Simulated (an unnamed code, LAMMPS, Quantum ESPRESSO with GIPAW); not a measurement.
# Ge5Ca3K6O16: from melt to NMR spectrum, part 3 of 3

LAMMPS, the unnamed code and Quantum ESPRESSO with GIPAW; PBE.

So far. Step 3 (Field gradients): The largest coupling is 53.3 MHz, on Ge5 (Ge[5]).

## Step 6: Sites, surroundings and shifts

To read the numbers as a spectroscopist would, each atom is sorted by its first and second neighbours.

The shieldings hold no macroscopic shape term. Neighbours count within bond cut-offs, each next neighbour once, also across a shared edge; Qn counts bridges to any network cation, and angles are those at anions between two network cations; modifiers count anions within a fixed reach (Li 2.6, Na and Ca 3.0, Sr 3.2, Ba 3.4, K 3.45 Å to O), and bonds to H stay out of an anion's mean; (×n) marks like atoms. Qn is a tetrahedron with n bridging anions; a number in brackets is a coordination number. C_Q is for 17O, 43Ca, 39K and 73Ge.

```
atom       surroundings                    further  mean bond (Å)  bridge angle (°)  σ_iso (ppm)  span (ppm)  C_Q (MHz)   η_Q
 Ge1              Ge[4]                  next 1 Ge          1.797               129         1264         206      -38.7  0.05
 Ge2              Ge[4]                  next 2 Ge          1.788               129         1279         323       41.9  0.72
 Ge3              Ge[4]                  next 2 Ge          1.804               146         1322         214       31.2  0.67
 Ge4              Ge[5]  next 3 Ge (a shared edge)          1.886               118         1432         258      -29.1  0.42
 Ge5              Ge[5]  next 2 Ge (a shared edge)          1.912               115         1409         564      -53.3  0.73
 Ca6              Ca[5]                          -          2.365                 -         1031         130      -1.96  0.87
 Ca7              Ca[5]                          -          2.387                 -         1010         112      -2.25  0.59
 Ca8              Ca[5]                          -          2.406                 -         1047         146       4.77  0.68
  K9               K[4]                          -          2.669                 -       1137.4        90.7       6.87  0.65
 K10               K[5]                          -          2.721                 -       1138.7        92.5       6.02  0.18
 K11               K[6]                          -          2.703                 -       1102.1        77.0       5.98  0.37
 K12               K[6]                          -          2.892                 -       1156.1        93.0       6.17  0.86
 K13               K[5]                          -          2.801                 -       1123.2       130.0       5.05  0.81
 K14               K[6]                          -          2.752                 -       1134.6        45.9      -2.43  0.98
 O15  non-bridging Ge-O             near 1 Ca, 2 K          1.786                 -         76.3           -      -6.35  0.15
 O16  non-bridging Ge-O             near 1 Ca, 2 K          1.767                 -         43.0           -      -6.45  0.18
 O17   bridging Ge-O-Ge                  near 1 Ca          1.888               146         46.5           -      -7.24  0.33
 O18  non-bridging Ge-O             near 2 Ca, 1 K          1.805                 -          6.4           -      -6.22  0.23
 O19   bridging Ge-O-Ge             near 1 Ca, 1 K          1.960                98        -32.9           -       4.28  0.96
 O20  non-bridging Ge-O             near 1 Ca, 3 K          1.799                 -         30.1           -      -6.46  0.23
 O21  non-bridging Ge-O             near 2 Ca, 1 K          1.766                 -         88.5           -      -6.48  0.26
 O22  non-bridging Ge-O             near 1 Ca, 3 K          1.758                 -         84.0           -      -6.53  0.22
 O23   bridging Ge-O-Ge             near 1 Ca, 1 K          1.920               101          4.1           -      -5.55  0.90
 O24   bridging Ge-O-Ge                   near 2 K          1.833               128        116.3           -      -6.92  0.84
 O25  non-bridging Ge-O             near 1 Ca, 3 K          1.784                 -         92.4           -      -6.34  0.18
 O26   bridging Ge-O-Ge             near 1 Ca, 2 K          1.863               129        128.5           -      -6.57  0.69
 O27  non-bridging Ge-O                   near 4 K          1.751                 -         54.4           -      -6.80  0.34
 O28  non-bridging Ge-O             near 1 Ca, 2 K          1.744                 -         83.9           -      -6.34  0.19
 O29   bridging Ge-O-Ge                   near 2 K          1.941               147         84.6           -      -7.81  0.13
 O30  non-bridging Ge-O             near 1 Ca, 3 K          1.780                 -         63.0           -      -6.34  0.14
```

Gathered by surroundings (P_Q = |C_Q| (1 + η²/3)^½):

```
nucleus       surroundings  atoms  scale  mean (ppm)       range (ppm)  mean P_Q (MHz)
    17O   bridging Ge-O-Ge      6  σ_iso        57.9    -32.9 to 128.5            6.85
    17O  non-bridging Ge-O     10  σ_iso        62.2       6.4 to 92.4            6.48
   43Ca              Ca[5]      3  σ_iso        1029      1010 to 1047            3.23
    39K               K[6]      3  σ_iso      1130.9  1102.1 to 1156.1            5.27
    39K               K[5]      2  σ_iso      1130.9  1123.2 to 1138.7            5.82
    39K               K[4]      1  σ_iso      1137.4                 -            7.35
   73Ge              Ge[4]      3  σ_iso        1288      1264 to 1322           39.16
   73Ge              Ge[5]      2  σ_iso        1421      1409 to 1432           43.88
```

## Step 7: Summary of results

| Quantity | Value |
| --- | --- |
| non-bridging anions per network cation | 2.00 |
| 17O, bridging Ge-O-Ge | 6 atoms, mean σ_iso 57.9 ppm, mean P_Q 6.85 MHz |
| 17O, non-bridging Ge-O | 10 atoms, mean σ_iso 62.2 ppm, mean P_Q 6.48 MHz |
| 43Ca, Ca with 5 neighbours | 3 atoms, mean σ_iso 1029 ppm, mean P_Q 3.23 MHz |
| 39K, K with 6 neighbours | 3 atoms, mean σ_iso 1130.9 ppm, mean P_Q 5.27 MHz |
| 39K, K with 5 neighbours | 2 atoms, mean σ_iso 1130.9 ppm, mean P_Q 5.82 MHz |
| 39K, K with 4 neighbours | 1 atom, mean σ_iso 1137.4 ppm, mean P_Q 7.35 MHz |
| 73Ge, Ge with 4 neighbours | 3 atoms, mean σ_iso 1288 ppm, mean P_Q 39.16 MHz |
| 73Ge, Ge with 5 neighbours | 2 atoms, mean σ_iso 1421 ppm, mean P_Q 43.88 MHz |

What this shows: The 30 atoms fall into 8 classes of surroundings; 17O covers σ_iso -32.9 to 128.5 ppm over bridging Ge-O-Ge and non-bridging Ge-O. Non-bridging oxygens have smaller couplings than bridging ones (mean P_Q 6.5 against 6.8 MHz). The 39K classes overlap, and bond length explains only part of their spread (correlation with the shift (read from the shieldings) -0.52 over 6 atoms). Higher coordination shields Ge: the mean shift (read from the shieldings) drops by 132 ppm for each further neighbour. The cell grew by 5.5 % in volume. Not shown: 1 further run without a result: gipaw.x (files without GIPAW data) reached its time limit. A cell this small, quenched at 20 K/ps, samples local units but gives no reliable shares of them. Strain and the lack of motion tend to raise the couplings of tetrahedral and modifier sites above measured ones. In tests on four oxide crystals this set-up gave field gradients 4 to 9 % above those of a second PAW code at oxygen, and 6 % below at Al in corundum. Semilocal functionals place the empty d states of Ca too low, which deshields neighbouring O and F too much. The response used a single k-point, (¼, ¼, ¼). In tests on three oxide cells of about 25 atoms that left errors of 1 to 3.5 ppm on Si and Al, under 1 ppm on B, Li and H and 5 to 12 ppm on O (r.m.s., against a shifted 2×2×2 mesh); other nuclei were not tested. Spans missed by up to 10 ppm on Si and Al and by tens of ppm on O, so none are given for anions.

Measured cost of this study's runs, whether or not they are used above (K6Ca3Ge5O16, 30 atoms), on shared hosts:

| program | run | level | k-mesh | cutoff | hardware | wall time |
| --- | --- | --- | --- | --- | --- | --- |
| unnamed code | cell relaxation | PBE | 2×2×2 | 420 eV | 4 threads of Arm Neoverse V2 | 2.7 min |
| unnamed code | SCF and fields at the nuclei | PBE | 2×2×2 | 420 eV | 4 threads of Arm Neoverse V2 | 18 s |

Each time is that of one step. Some steps read the files of earlier runs, which need not all be listed here.

[Banner, clock, file and message-heading lines were taken out of the pw.x and gipaw.x logs.]

[Logs are printed without paths, hosts, clocks, repeated set-up lines and the standing remarks that a program may print on its own settings, such as how far it seeks lower states.]

[Hosts, paths, dates, database ids (printed as entryN), source tags and the programs' standing remarks are cut or masked in the printed files.]

[Where a shifted k mesh is named, it is that of the shielding runs; field gradients and relaxations by the unnamed code can have run on the unshifted mesh.]

[This study's Quantum ESPRESSO runs used a patched development version (8.0dev).]
